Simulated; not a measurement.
## W(100): dipole of the cell against applied field, fitted and tested on a withheld row

System: W(100), 5 W in the cell. Cell as run: a = 3.160, b = 3.160, c = 24.320 Å, angles 90.0, 90.0, 90.0°, 5 atoms. From the study “How W(100) screens a field”.

Method: plane-wave DFT, PBE, built-in PAW; screening of a field by a metal slab. The program's warnings: xc potential rough in thin density. The atoms are held at bulk positions with the tabulated experimental lattice constant.

The table, with one value held back:

```csv
applied field (V/Å),dipole of the cell (e·Å)
-0.2,-0.1166
-0.1,-0.0583
-0.05,-0.0291
0,0.0000
0.05,0.0291
0.1,0.0583
0.2,0.1166
0.4,?
```

**Question.** What dipole of the cell should the row at applied field = 0.4 V/Å hold? Fit a suitable law to the other rows.

**Law.** In a weak field the induced dipole is proportional to the field, so the points should lie on a straight line whose intercept is the permanent dipole. In symbols, p = c0 + c1 F, with dipole of the cell in e·Å.

**Fit.** Least squares on 7 rows: the means are -3.9651e-18 for F and -1.9825e-18 for the value; the sums about the means are Sxx = 0.105 and Sxy = 0.06121. So c1 = Sxy/Sxx = 0.582952 and c0 = -1.9825e-18 − c1 × (-3.9651e-18) = 0.

```csv
applied field (V/Å),computed,fit,computed − fit
-0.2,-0.1166,-0.11659,-0.00001
-0.1,-0.0583,-0.05830,0.00000
-0.05,-0.0291,-0.02915,0.00005
0,0.0000,0.00000,0.00000
0.05,0.0291,0.02915,-0.00005
0.1,0.0583,0.05830,0.00000
0.2,0.1166,0.11659,0.00001
```

The slope, 0.583 e Å²/V, is the response of the cell; times 14.40 eV Å it is a polarisability volume α of 8.39 Å³. Over the cell's area of 9.986 Å², 4πα/A = 10.6 Å, which in a slab model is d (1 − 1/ε).

**Prediction.** At applied field = 0.4 V/Å the law predicts 0.23318 e·Å. The computed value is 0.2336 e·Å, 0.00042 above the prediction (0.2 % of it). The row lies beyond the fitted rows, so this is an extrapolation. The miss is 16 times the rms residual of the fit, 0.00003.

Wall times in the study that this comes from, which may hold more runs than are used here (SCF, PBE, W, 5 atoms, k-mesh 16×16×1, cutoff 420 eV): 8 runs, 60 to 72 s each, on 2 threads of Arm Neoverse N1, shared host.

[Logs are printed without paths, hosts, clocks, repeated set-up lines and the standing remarks that a program may print on its own settings, such as how far it seeks lower states.]

[Hosts, paths, dates, database ids (printed as entryN), source tags and the programs' standing remarks are cut or masked in the printed files.]

[Maps of the electrostatic potential energy from the program leave out the sawtooth potential of an applied field or a dipole correction, so their vacuum need not be flat; planar profiles and work functions include it.]
